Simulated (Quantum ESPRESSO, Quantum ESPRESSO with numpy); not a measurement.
# TiO2 (invented, CdI2 type): polar coupling, polarons and model mobilities

Estimate the carrier mobilities of TiO2 (invented, CdI2 type) from masses, dielectric constants, phonons and deformation potentials. The cell was relaxed beforehand at this level; its volume lies 17.3 % over that of the starting entry.

Calculated with Quantum ESPRESSO 7.5; DFT PBE, scalar-relativistic, plane waves, GBRV ultrasoft pseudopotentials.

### Step 1. The structure

The structure is trigonal, space group P-3m1 (No. 164). The conventional cell has a = 2.991 Å, b = 2.991 Å, c = 5.497 Å, α = 90.00°, β = 90.00°, γ = 120.00°. Ti has 6 O at 1.98 Å nearest. Nearest to O lie 3 Ti at 1.98 Å. Farther neighbours and most contacts between anions are not listed.

### Step 2. Ground state

The self-consistent density of the unstrained cell, on which its band runs build.

Input file scf.in:

```
&CONTROL
  calculation = 'scf'
  prefix      = 'x'
  outdir      = './tmp'
  pseudo_dir  = './pseudo'
  tprnfor     = .true.
  tstress     = .true.
/
&SYSTEM
  ibrav       = 0
  nat         = 3
  ntyp        = 2
  ecutwfc     = 45.0
  ecutrho     = 270.0
  occupations = 'fixed'
  nbnd        = 14
/
&ELECTRONS
  conv_thr         = 1.0d-12
  mixing_beta      = 0.7
  electron_maxstep = 100
/
ATOMIC_SPECIES
 Ti     47.8670  Ti.upf
 O      15.9990  O.upf
CELL_PARAMETERS angstrom
     2.990746826    0.000000000    0.000000000
    -1.495373413    2.590062728    0.000000000
     0.000000000    0.000000000    5.496740465
ATOMIC_POSITIONS crystal
 Ti     0.000000000   0.000000000   0.000000000
 O      0.333333333   0.666666667   0.175730011
 O      0.666666667   0.333333333   0.824269989
K_POINTS automatic
 9 9 6 0 0 0
```

Launch:

```sh
$ OMP_NUM_THREADS=1 mpirun -n 4 pw.x -nk 4 -in scf.in > scf.out
```

Output:

```text
Program PWSCF v.7.5

     This program is part of the open-source Quantum ESPRESSO suite
     for quantum simulation of materials; please cite
         "P. Giannozzi et al., J. Phys.:Condens. Matter 21 395502 (2009);
         "P. Giannozzi et al., J. Phys.:Condens. Matter 29 465901 (2017);
         "P. Giannozzi et al., J. Chem. Phys. 152 154105 (2020);
     in publications or presentations arising from this work. More details at

     Message from routine setup:
[...]
Total force =     0.000168     Total SCF correction =     0.000001

     Computing stress (Cartesian axis) and pressure

     negative rho (up, down):  1.184E-03 0.000E+00
          total   stress  (Ry/bohr**3)                   (kbar)     P=       -0.66
[...]
-0.00000000  -0.00000471   0.00000000           -0.00       -0.69        0.00
   0.00000000   0.00000000  -0.00000408            0.00        0.00       -0.60

     Writing all to output data dir ./tmp/x.save/ :
     XML data file, charge density, pseudopotentials, collected wavefunctions

   JOB DONE.
[key lines of the parts left out:]
!    total energy              =    -184.20122635 Ry
convergence has been achieved in  29 iterations
```

Elapsed: 12 s, on 4 MPI ranks of Arm Neoverse V2, shared host; peak memory 0.09 GiB.

Numbers from this step:

```
free energy                  : -2506.1854 eV
energy per atom              : -835.3951 eV
volume per atom              : 14.19 Å³
pressure                     : -0.06600 GPa
gap on the ground-state mesh : 2.681 eV
```

At this level the gap is 2.68 eV on the k-mesh of the self-consistent run, which can miss the band edges.

### Step 3. Effective masses

Central differences along 13 directions give the curvature at each extremum. Two step lengths are used, which the caption names.

Input file bands.in:

```
&CONTROL
  verbosity = 'high'
  calculation = 'bands'
  prefix      = 'x'
  outdir      = './tmp'
  pseudo_dir  = './pseudo'
/
&SYSTEM
  nbnd = 21
  ibrav       = 0
  nat         = 3
  ntyp        = 2
  ecutwfc     = 45.0
  ecutrho     = 270.0
  occupations = 'fixed'
/
&ELECTRONS
  diago_full_acc = .true.
  diago_thr_init = 1.0d-9
  conv_thr         = 1.0d-12
  mixing_beta      = 0.7
  electron_maxstep = 100
/
ATOMIC_SPECIES
 Ti     47.8670  Ti.upf
 O      15.9990  O.upf
CELL_PARAMETERS angstrom
     2.990746826    0.000000000    0.000000000
    -1.495373413    2.590062728    0.000000000
     0.000000000    0.000000000    5.496740465
ATOMIC_POSITIONS crystal
 Ti     0.000000000   0.000000000   0.000000000
 O      0.333333333   0.666666667   0.175730011
 O      0.666666667   0.333333333   0.824269989
K_POINTS crystal
 265
   0.000000000  0.000000000 -0.500000000 1
   0.019039686 -0.009519843 -0.500000000 1
   0.000000000  0.016488851 -0.500000000 1
   0.000000000  0.000000000 -0.465006663 1
   0.013463091  0.004927833 -0.500000000 1
   0.013463091 -0.018390924 -0.500000000 1
   0.013463091 -0.006731545 -0.475255974 1
   0.013463091 -0.006731545 -0.524744026 1
      [... 257 more points cut here ...]
```

Launch:

```sh
$ OMP_NUM_THREADS=1 mpirun -n 4 pw.x -nk 4 -in bands.in > bands.out
```

Output:

```text
[banner, memory and clock lines left out]
Program PWSCF v.7.5

     Atomic positions and unit cell read from directory:
     ./tmp/x.save/

     Message from routine setup:
     using ibrav=0 with symmetry is DISCOURAGED, use correct ibrav instead

     G-vector sticks info

     bravais-lattice index     =            0
     lattice parameter (alat)  =       5.6517  a.u.
     unit-cell volume          =     287.3371 (a.u.)^3
     number of atoms/cell      =            3
     number of atomic types    =            2
     number of electrons       =        24.00
[...]
10.8812  12.7748  13.8443  16.8597  23.8526

          k = 0.0000 0.0190-0.2720 (  1426 PWs)   bands (ev):

[...]
10.8812  12.7748  13.8443  16.8597  23.8526

          k = 0.0000 0.0000-0.2530 (  1426 PWs)   bands (ev):

[...]
10.8829  12.7265  13.8721  16.8500  23.8386

     [... levels at further points cut ...]
          k = 0.0082-0.0082-0.0082 (  1482 PWs)   bands (ev):

   -52.3322 -28.6049 -28.3251 -28.3246 -13.3846 -11.5944   0.2441   0.3846
     0.3863   3.5813   3.8073   3.8104   6.7032   6.7040   8.3782  10.8702
    10.8727  11.3925  15.2000  17.4072  22.3367

     XML data file, pseudopotentials, collected wavefunctions
```

Wall time 11 s (4 MPI ranks); peak memory 0.09 GiB.

Numbers from this step:

| Property | Result |
| --- | --- |
| gap | 2.639 eV |
| least direct gap at the extrema | 2.888 eV |

Principal masses from central differences at 0.008 and 0.03 1/Å; none where several bands meet, where no mass tensor could be fitted or where the gap at the point is too small for a parabola; 0.04 and 0.08 1/Å away from Γ, extrapolated to zero step, since the plane-wave count jumps with k. Band extrema:

```csv
band,point,k1,k2,k3,valleys in the zone,degeneracy,E - E_VBM (eV),direct gap there (eV),m1 (m_e),m2 (m_e),m3 (m_e),DOS mass of one valley (m_e),conductivity mass (m_e),non-parabolicity (1/eV)
conduction,A,0,0,0.5,1,2,2.639,2.892,-,-,-,-,-,-
conduction,K,0.3333,0.3333,0,2,1,2.828,3.937,1.78,1.79,13.9,3.54,2.52,-
conduction,L,0,-0.5,0.5,3,1,2.876,3.509,1.79,2.17,28.4,4.8,2.84,-
valence,Γ-K 0.41,0.1379,0.1379,0,6,1,0,3.259,1.1,3.22,4.79,2.57,2.1,-
valence,Γ,0,0,0,1,2,-0.2476,2.888,-,-,-,-,-,-
```

The refined gap is 2.639 eV, 42 meV under the value on the ground-state mesh, which misses an extremum.

### Step 4. Deformation potentials

Levels of different cells share no zero. Differences between bands need none; single edges are taken against the potential at the nuclei and a deep semicore band.

This step: DFT PBE, scalar-relativistic, plane waves, GBRV ultrasoft pseudopotentials (Quantum ESPRESSO with numpy post-processing).

This step gave:

```yaml
modulus_for_uniform_scaling_voigt: 81.9 GPa
conduction_volume_potential: 0.487 eV, from the deepest semicore band
valence_volume_potential: 2.909 eV, from the deepest semicore band
longitudinal_constants: 296, 296, 2.2 GPa, along x, y and z of the run's Cartesian frame, ions relaxed
effective_acoustic_potentials: 1.53, 3.25 eV, electrons and holes, as the scattering model takes them: the volume part, with a shear part where a uniaxial potential or b and d were obtained; below cubic symmetry the r.m.s. over the strain directions that were run, each counted once
bulk_modulus: 2.2 GPa
volume_deformation_potential_of_the_gap: -2.422 eV, dE_gap/dlnV
```

Central differences at +-0.01; hydro per unit volume strain; mean over a degenerate set; potential at the nuclei: smooth potential under a Gaussian of 0.2 Å, mean over atoms; neither reference gives absolute potentials. Deformation, by row:

| strain | band | point | kx (Å⁻¹) | ky (Å⁻¹) | kz (Å⁻¹) | dE/d(strain), from the electrostatic potential at the nuclei (eV) | the same from the deepest semicore band (eV) | lowest branch less the mean (eV) | highest branch less the mean (eV) |
| --- | --- | --- | --- | --- | --- | --- | --- | --- | --- |
| hydro | conduction | A | 0 | 0 | -0.572 | -1.018 | 0.487 | 0 | 0 |
| hydro | conduction | K | -1.401 | 0 | 0 | -2.608 | -1.103 | - | - |
| hydro | conduction | L | -1.05 | 0.606 | -0.572 | 0.682 | 2.188 | - | - |
| hydro | valence | Γ-K 0.41 | -0.58 | 0 | 0 | 1.404 | 2.909 | - | - |
| xx | conduction | A | 0 | 0 | -0.572 | -1.525 | 0.728 | -2.045 | 2.045 |
| xx | conduction | K | -1.401 | 0 | 0 | -3.997 | -1.744 | - | - |
| xx | conduction | L | -1.05 | 0.606 | -0.572 | 1.297 | 3.55 | - | - |
| xx | conduction | L | 0 | -1.213 | -0.572 | 0.479 | 2.732 | - | - |
| xx | valence | Γ-K 0.41 | -0.58 | 0 | 0 | 2.203 | 4.456 | - | - |
| xx | valence | Γ-K 0.41 | -0.29 | -0.502 | 0 | 2.387 | 4.64 | - | - |
| zz | conduction | A | 0 | 0 | -0.572 | 0.02 | 0.021 | 0 | 0 |
| zz | conduction | K | -1.401 | 0 | 0 | 0.176 | 0.177 | - | - |
| zz | conduction | L | -1.05 | 0.606 | -0.572 | 0.033 | 0.034 | - | - |
| zz | valence | Γ-K 0.41 | -0.58 | 0 | 0 | -0.433 | -0.432 | - | - |

One per cent more volume, by uniform scaling, moves the gap of 2.64 eV by -24 meV.

### Step 5. Linear response at Γ

Polar scattering is set by the two dielectric constants and the longitudinal optical modes, which linear response at the zone centre gives.

This step: DFT PBE, scalar-relativistic, plane waves, GBRV ultrasoft pseudopotentials (Quantum ESPRESSO 7.5).

Input file ph.in:

```
phonons
&INPUTPH
  prefix = 'x'
  outdir = './tmp'
  fildyn = 'g.dyn'
  tr2_ph = 1.0d-16
  epsil  = .true.
/
0.000000000 0.000000000 0.000000000
```

scf.in is that of step 2.

Launch:

```sh
$ OMP_NUM_THREADS=1 mpirun -n 4 ph.x -nk 4 -in ph.in > ph.out
```

Output:

```text
[banner, memory and clock lines left out]
Program PHONON v.7.5

     ./tmp/x.save/

     IMPORTANT: XC functional enforced from input :
     Exchange-correlation= PBE
                           (   1   4   3   4   0   0   0)
     Any further DFT definition will be discarded
     Please, verify this is what you really want

     G-vector sticks info

     Check: negative core charge=   -0.000005

     negative rho (up, down):  1.184E-03 0.000E+00
     Reading collected, re-writing distributed wavefunctions in ./tmp/

     Number and degeneracy of irreps per q-point
[...]
freq (    8) =      16.895315 [THz] =     563.567032 [cm-1]
     freq (    9) =      17.304395 [THz] =     577.212501 [cm-1]
 **************************************************************************

     Mode symmetry, D_3d (-3m)  point group:

     freq (   1-   2) =          1.1  [cm-1]   --> E_u  L_3'       I
     freq (   3-   3) =          8.7  [cm-1]   --> A_2u L_2'       I
     freq (   4-   5) =        114.7  [cm-1]   --> E_u  L_3'       I
     freq (   6-   7) =        480.1  [cm-1]   --> E_g  L_3        R
     freq (   8-   8) =        563.6  [cm-1]   --> A_2u L_2'       I
     freq (   9-   9) =        577.2  [cm-1]   --> A_1g L_1        R
```

It took 2.6 min on 4 MPI ranks; peak memory 0.17 GiB; 10 min of CPU time.

ε∞:

```
6.19 0.00 0.00
0.00 6.19 0.00
0.00 0.00 2.22
```

Born charge (rows field, columns displacement), before the sum rule (e), principal values of the symmetric part by kind of site:

```
atom  atoms with these values    low  middle   high   mean
 Ti1                        1   1.54    7.04   7.04   5.21
  O2                        2  -3.52   -3.52  -0.77  -2.61
```

In full for Ti1:

```
7.04 0.00 0.00
0.00 7.04 0.00
0.00 0.00 1.54
```

Normalised displacements of the dynamical-matrix file; no sum rule. Modes at Γ, with each element's share of the kinetic energy:

```
mode  frequency (cm⁻¹)     symmetry  Ti %  O %
   1               1.1   E_u L_3' I    60   40
   2               1.1   E_u L_3' I    60   40
   3               8.7  A_2u L_2' I    60   40
   4             114.7   E_u L_3' I    40   60
   5             114.7   E_u L_3' I    40   60
   6             480.1    E_g L_3 R     0  100
   7             480.1    E_g L_3 R     0  100
   8             563.6  A_2u L_2' I    40   60
   9             577.2   A_1g L_1 R     0  100
```

Displacements in mode 4 (114.7 cm⁻¹), the largest set to 1:
```
Ti1  0.00 -0.67  0.00
O2   0.00  1.00  0.00
O3   0.00  1.00  0.00
```

Displacements in mode 6 (480.1 cm⁻¹), the largest set to 1:
```
Ti1  0.00  0.00  0.00
O2   0.00  1.00  0.00
O3   0.00 -1.00  0.00
```

The three lowest modes stand at up to 9 cm⁻¹ in size, where pure translations would give zero.

### Step 6. Modes, infrared intensities and the static constant

The dynamical matrix is diagonalised with the sum rule, and the modes' dipoles give the ionic part of the static constant.

Input file dynmat.in:

```
&INPUT
  fildyn = 'g.dyn'
  asr    = 'simple'
  fileig = 'dynmat.eig'
  lperm  = .true.
/
```

Launch:

```sh
$ dynmat.x -in dynmat.in > dynmat.out
```

Output:

```text
[banner, memory and clock lines left out]
Program DYNMAT v.7.5

     Reading Dynamical Matrix from file g.dyn
     ...Force constants read
     ...epsilon and Z* read
     A direction for q was not specified:TO-LO splitting will be absent

     Polarizability (A^3 units)
     multiply by 0.437066 for Clausius-Mossotti correction
        17.575975    0.000000    0.000000
         0.000000   17.575975    0.000000
         0.000000   -0.000000    4.125095

     IR activities are in (D/A)^2/amu units

# mode   [cm-1]    [THz]      IR
    1     -0.00   -0.0000    0.0000
[...]
... with zone-center polar mode contributions
[...]
-0.000000  233.126151    0.000000
         0.000000    0.000000    2.669328

0    -0.427348   0.000000   )
 ( -0.000000   0.000000     0.000000   0.000000     0.639286   0.000000   )
 (  0.000000   0.000000    -0.000000   0.000000     0.639286   0.000000   )
     freq (    9) =      17.299215 [THz] =     577.039690 [cm-1]
 (  0.000000   0.000000     0.000000   0.000000     0.000000   0.000000   )
 (  0.000000   0.000000    -0.000000   0.000000    -0.707107   0.000000   )
 ( -0.000000   0.000000     0.000000   0.000000     0.707107   0.000000   )
 **************************************************************************
```

The job ended after 0.47 s (1 thread; peak memory 0.17 GiB).

Unit eigenvectors of the mass-weighted matrix after the sum rule; no LO-TO term. The modes at Γ (shares of kinetic energy by element, %):

| mode | frequency (cm⁻¹) | symmetry | Ti % | O % |
| --- | --- | --- | --- | --- |
| 1 | 0.0 | E_u L_3' I | 60 | 40 |
| 2 | 0.0 | E_u L_3' I | 60 | 40 |
| 3 | 0.0 | A_2u L_2' I | 60 | 40 |
| 4 | 114.8 | E_u L_3' I | 40 | 60 |
| 5 | 114.8 | E_u L_3' I | 40 | 60 |
| 6 | 480.2 | E_g L_3 R | 0 | 100 |
| 7 | 480.2 | E_g L_3 R | 0 | 100 |
| 8 | 563.5 | A_2u L_2' I | 40 | 60 |
| 9 | 577.0 | A_1g L_1 R | 0 | 100 |

Each mode apart, no LO-TO term. Lines of the infrared spectrum (strongest = 100):

```
position (cm⁻¹)  lines merged        label  IR intensity, relative
            115             2   E_u L_3' I                     100
            480             2    E_g L_3 R                     0.0
            563             1  A_2u L_2' I                     2.4
            577             1   A_1g L_1 R                     0.0
```

ε₀ (ions relaxed, fixed cell):

```
233.1   0.0   0.0
  0.0 233.1   0.0
  0.0   0.0   2.7
```

The highest mode in this list at Γ, 577.0 cm⁻¹, is mostly motion of O (100 % of the kinetic energy). The strongest infrared line lies at 115 cm⁻¹ (E_u L_3' I).

### Step 7. Zone-centre modes with the field of longitudinal waves

Input file dynmat.in:

```
&INPUT
  fildyn = 'g.dyn'
  asr    = 'simple'
  fileig = 'dynmat.eig'
  q(1)   = 1.0
  q(2)   = 0.0
  q(3)   = 0.0
/
```

Launch:

```sh
$ dynmat.x -in dynmat.in > dynmat.out
```

Output:

```text
[banner, memory and clock lines left out]
Program DYNMAT v.7.5

     Reading Dynamical Matrix from file g.dyn
     ...Force constants read
     ...epsilon and Z* read

     Polarizability (A^3 units)
     multiply by 0.437066 for Clausius-Mossotti correction
        17.575975    0.000000    0.000000
         0.000000   17.575975    0.000000
         0.000000   -0.000000    4.125095

     IR activities are in (D/A)^2/amu units

# mode   [cm-1]    [THz]      IR
    1     -0.00   -0.0000    0.0000
    2     -0.00   -0.0000    0.0000
    3     -0.00   -0.0000    0.0000
[...]
freq (    7) =      16.892200 [THz] =     563.463153 [cm-1]
 (  0.000000   0.000000     0.000000   0.000000    -0.427348   0.000000   )
 (  0.000000   0.000000     0.000000   0.000000     0.639286   0.000000   )
 ( -0.000000   0.000000    -0.000000   0.000000     0.639286   0.000000   )
     freq (    8) =      17.299215 [THz] =     577.039690 [cm-1]
[...]
freq (    9) =      21.118911 [THz] =     704.451044 [cm-1]
[...]
( -0.639286   0.000000    -0.000000   0.000000     0.000000   0.000000   )
 ( -0.639286   0.000000    -0.000000   0.000000     0.000000   0.000000   )
 **************************************************************************
```

Elapsed: 0.47 s, on 1 thread; peak memory 0.17 GiB.

(Part 1 of 2 ends here.)

[Launcher and loader lines and one remark on files are left out of these logs.]

[Logs are printed without paths, hosts, clocks, repeated set-up lines and the standing remarks that a program may print on its own settings, such as how far it seeks lower states.]

[Hosts, paths, dates, database ids (printed as entryN), source tags and the programs' standing remarks are cut or masked in the printed files.]
